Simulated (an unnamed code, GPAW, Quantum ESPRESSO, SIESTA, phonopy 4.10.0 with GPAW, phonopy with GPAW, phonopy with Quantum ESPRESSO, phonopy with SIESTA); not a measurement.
# ScBiSe3 (Pm-3m): frozen phonons in the unit cell, part 2 of 2

Aim: the zone-centre modes of ScBiSe3 (Pm-3m) from the forces on displaced atoms, in more than one program.

Quantum ESPRESSO 7.5; DFT PBE, plane waves, GBRV ultrasoft pseudopotentials (first level; the others are named where they enter).

So far, highest optical zone-centre mode (no LO-TO term) (cm⁻¹): step 5 (from forces to phonons, Quantum ESPRESSO PBE (own cell)) 290; step 8 (from forces to phonons, GPAW PBE (own cell)) 290.

The structure was built from a prototype and need not be the compound's stable phase.

## 10. Forces on displaced atoms, GPAW PBE dzp

Atomic orbitals (dzp) on a grid make a smaller and less complete basis than plane waves.

This step: DFT PBE, scalar-relativistic, numerical atomic orbitals (dzp), GPAW PAW setups (GPAW 26.7.0).

File forces.py:

```python
import os
import numpy as np
from ase.io import read, write
from gpaw import GPAW, FermiDirac
from glob import glob
from ase.parallel import parprint, world

def calculator(label):
    return GPAW(mode='lcao', basis='dzp', h=0.14, xc='PBE', kpts={'size': (8, 8, 8), 'gamma': True},
                occupations=FermiDirac(0.1), convergence={'density': 1e-7}, maxiter=200, txt=label + '.txt')

forces = []
for name in sorted(glob('POSCAR-*')):
    atoms = read(name, format='vasp')
    atoms.calc = calculator(name.replace('POSCAR', 'disp'))
    forces.append(atoms.get_forces())
    parprint(name, 'energy', round(atoms.get_potential_energy(), 6), 'eV  largest force', round(float(abs(forces[-1]).max()), 5), 'eV/A', flush=True)
if world.rank == 0:
    np.save('forces.npy', np.array(forces))
```

File POSCAR:

```
Bi Sc Se
 1.0000000000000000
     5.1420773999999998    0.0000000000000000    0.0000000000000000
     0.0000000000000000    5.1420773999999998    0.0000000000000000
     0.0000000000000000    0.0000000000000000    5.1420773999999998
 Bi  Sc  Se 
   1   1   3
Direct
  0.0000000000000000  0.0000000000000000  0.0000000000000000
  0.5000000000000000  0.5000000000000000  0.5000000000000000
  0.5000000000000000  0.5000000000000000  0.0000000000000000
  0.5000000000000000  0.0000000000000000  0.5000000000000000
  0.0000000000000000  0.5000000000000000  0.5000000000000000
```

File displace.py:

```python
import phonopy
from phonopy.interface.calculator import read_crystal_structure, write_supercells_with_displacements

cell, info = read_crystal_structure('POSCAR', interface_mode='vasp')
ph = phonopy.Phonopy(cell, supercell_matrix=[1, 1, 1], primitive_matrix='P')
ph.generate_displacements(distance=0.01)
write_supercells_with_displacements('vasp', ph.supercell, ph.supercells_with_displacements)
ph.save('phonopy_disp.yaml')
print(len(ph.supercells_with_displacements), 'displaced supercells of', len(ph.supercell), 'atoms')
```

Launch:

```sh
$ python displace.py
$ mpirun -n 4 gpaw python forces.py
```

Numbers from this step:

- net force left over, by displaced cell: 0.00563, 0.00262, 0.01703 eV/Å

The largest force components lie between 0.029 and 0.095 eV/Å. The forces don't sum to zero: up to 0.017 eV/Å is left over, a ripple of the grid that the frequencies inherit.

## 11. Force constants by phonopy, GPAW PBE dzp

File phonons.py:

```python
import numpy as np
import phonopy

ph = phonopy.load('phonopy_disp.yaml', produce_fc=False, is_nac=False)
f = np.load('forces.npy')
ph.forces = f - f.mean(axis=1, keepdims=True)
ph.produce_force_constants()
ph.symmetrize_force_constants()
ph.run_qpoints([[0, 0, 0]])
print('THz', np.round(ph.qpoints.frequencies[0], 3))
ph.set_irreps([0, 0, 0], degeneracy_tolerance=0.05)
ph.show_irreps()
```

Launch:

```sh
$ python phonons.py
```

Numbers from this step:

| Quantity | Value |
| --- | --- |
| highest optical zone-centre mode (no LO-TO term) | 288.1 cm⁻¹ |
| lowest optical zone-centre mode | -129.6 cm⁻¹ |

No LO-TO term; unit eigenvectors of the mass-weighted matrix. Modes at Γ, with each element's share of the kinetic energy (negative means imaginary):

| mode | frequency (cm⁻¹) | symmetry | Bi % | Sc % | Se % |
| --- | --- | --- | --- | --- | --- |
| 1 | -129.6 | T2u | 0 | 0 | 100 |
| 2 | -129.6 | T2u | 0 | 0 | 100 |
| 3 | -129.6 | T2u | 0 | 0 | 100 |
| 4 | -119.0 | T1u | 23 | 8 | 69 |
| 5 | -119.0 | T1u | 23 | 8 | 69 |
| 6 | -119.0 | T1u | 23 | 8 | 69 |
| 7 | -58.2 | T1u | 34 | 31 | 35 |
| 8 | -58.2 | T1u | 34 | 31 | 35 |
| 9 | -58.2 | T1u | 34 | 31 | 35 |
| 10 | 0.0 | T1u | 43 | 9 | 48 |
| 11 | 0.0 | T1u | 43 | 9 | 48 |
| 12 | 0.0 | T1u | 43 | 9 | 48 |
| 13 | 288.1 | T1u | 0 | 52 | 48 |
| 14 | 288.1 | T1u | 0 | 52 | 48 |
| 15 | 288.1 | T1u | 0 | 52 | 48 |

The highest optical mode goes from 289.7 cm⁻¹ in the first level to 288.1 cm⁻¹ in the same cell.

## 12. The two compared: Quantum ESPRESSO PBE GBRV ultrasoft 40 (own cell) and GPAW PBE dzp

Numbers from this step:

| Property | Result |
| --- | --- |
| root-mean-square difference | 22.12 cm⁻¹ |
| largest difference | 35.46 cm⁻¹ |

Optical modes, paired by symmetry label. Frequencies side by side, by row:

| q (reciprocal lattice) | mode | Quantum ESPRESSO PBE GBRV ultrasoft 40 (own cell) (cm⁻¹) | GPAW PBE dzp (cm⁻¹) |
| --- | --- | --- | --- |
| 0 0 0 | 1 | -104.4 | -119 |
| 0 0 0 | 2 | -104.4 | -119 |
| 0 0 0 | 3 | -104.4 | -119 |
| 0 0 0 | 4 | -94.18 | -129.6 |
| 0 0 0 | 5 | -94.18 | -129.6 |
| 0 0 0 | 6 | -94.18 | -129.6 |
| 0 0 0 | 7 | -36.19 | -58.24 |
| 0 0 0 | 8 | -36.19 | -58.24 |
| 0 0 0 | 9 | -36.19 | -58.24 |
| 0 0 0 | 13 | 289.7 | 288.1 |
| 0 0 0 | 14 | 289.7 | 288.1 |
| 0 0 0 | 15 | 289.7 | 288.1 |

The largest difference on the solved modes is 35.5 cm⁻¹, 12 % of the first level's highest frequency, on a mode that goes from 94i to 130i cm⁻¹.

## 13. All levels side by side

Results are set side by side.

Optical modes at the zone centre, no LO-TO term. Levels:

| level | volume (Å³/atom) | highest (cm⁻¹) | median (cm⁻¹) | lowest optical (cm⁻¹) | imaginary modes |
| --- | --- | --- | --- | --- | --- |
| Quantum ESPRESSO PBE GBRV ultrasoft 40 (own cell) | 27.19 | 289.7 | -65.2 | -104.4 | 9 |
| GPAW PBE 500 (own cell) | 27.19 | 290 | -65.1 | -104.6 | 9 |
| GPAW PBE dzp | 27.19 | 288.1 | -88.6 | -129.6 | 9 |

The highest mode spans 288.1 to 290.0 cm⁻¹ over the rows.

## 14. What came out

| Property | Result |
| --- | --- |
| space group after relaxation | Pm-3m |
| highest and lowest optical mode, Quantum ESPRESSO PBE GBRV ultrasoft 40 (own cell) | 290 and -104 cm⁻¹ |
| highest and lowest optical mode, GPAW PBE 500 (own cell) | 290 and -105 cm⁻¹ |
| highest and lowest optical mode, GPAW PBE dzp | 288 and -130 cm⁻¹ |
| highest optical zone-centre mode (no LO-TO term) (first level) | 289.7 cm⁻¹ |

What this shows: With Quantum ESPRESSO PBE the optical modes of ScBiSe3 at the zone centre run from 104i to 290 cm⁻¹, so the structure is a saddle point at this level. In the first level's cell, GPAW PBE dzp misses Quantum ESPRESSO PBE GBRV ultrasoft 40 by 7.6 % of its highest frequency (root mean square). Each in its own relaxed cell, GPAW PBE 500 misses Quantum ESPRESSO PBE GBRV ultrasoft 40 by 0.083 % of its highest frequency (root mean square). GPAW PBE 500 (own cell) and GPAW PBE dzp stand 7.6 % apart by the same measure. Imaginary modes count as negative numbers here; near zero a small change of the force constants moves a frequency far, so these shares overstate differences in soft modes and another measure could rank the levels otherwise. The forces of GPAW PBE dzp don't sum to zero, a ripple of the grid, which takes part in the differences above. Where modes are paired by rank, a crossing of modes can hide larger changes than these shares show. Run on this crystal but set aside and not shown: SIESTA PBE TZP (a faulty published potential; it missed the first level by 1.3 % in the root mean square). Every level has imaginary modes at the zone centre, so this structure is a saddle point. Left out of this account: PBE with numerical atomic orbitals (TZP), PseudoDojo NC converted to PSML, since a potential file or the pair correction is known to be faulty here. What is said of the levels holds for those shown. These are harmonic frequencies at zero temperature: anharmonic shifts and linewidths and thermal expansion are left out. Spin-orbit coupling is left out, which can matter for the heavy elements here. In a metal the frequencies hang on the k mesh and the smearing, most of all near Kohn anomalies. The structure is a hypothetical one, built on a prototype. The electrons are smeared by 0.1 eV in the forces, which acts like an electron temperature; in a metal or semimetal, modes can move by several per cent with it and with the k mesh.

[Host names and launcher messages were left out of these logs when they were recorded.]

[Logs are printed without paths, hosts, clocks, repeated set-up lines and the standing remarks that a program may print on its own settings, such as how far it seeks lower states.]

[Hosts, paths, dates, database ids (printed as entryN), source tags and the programs' standing remarks are cut or masked in the printed files.]
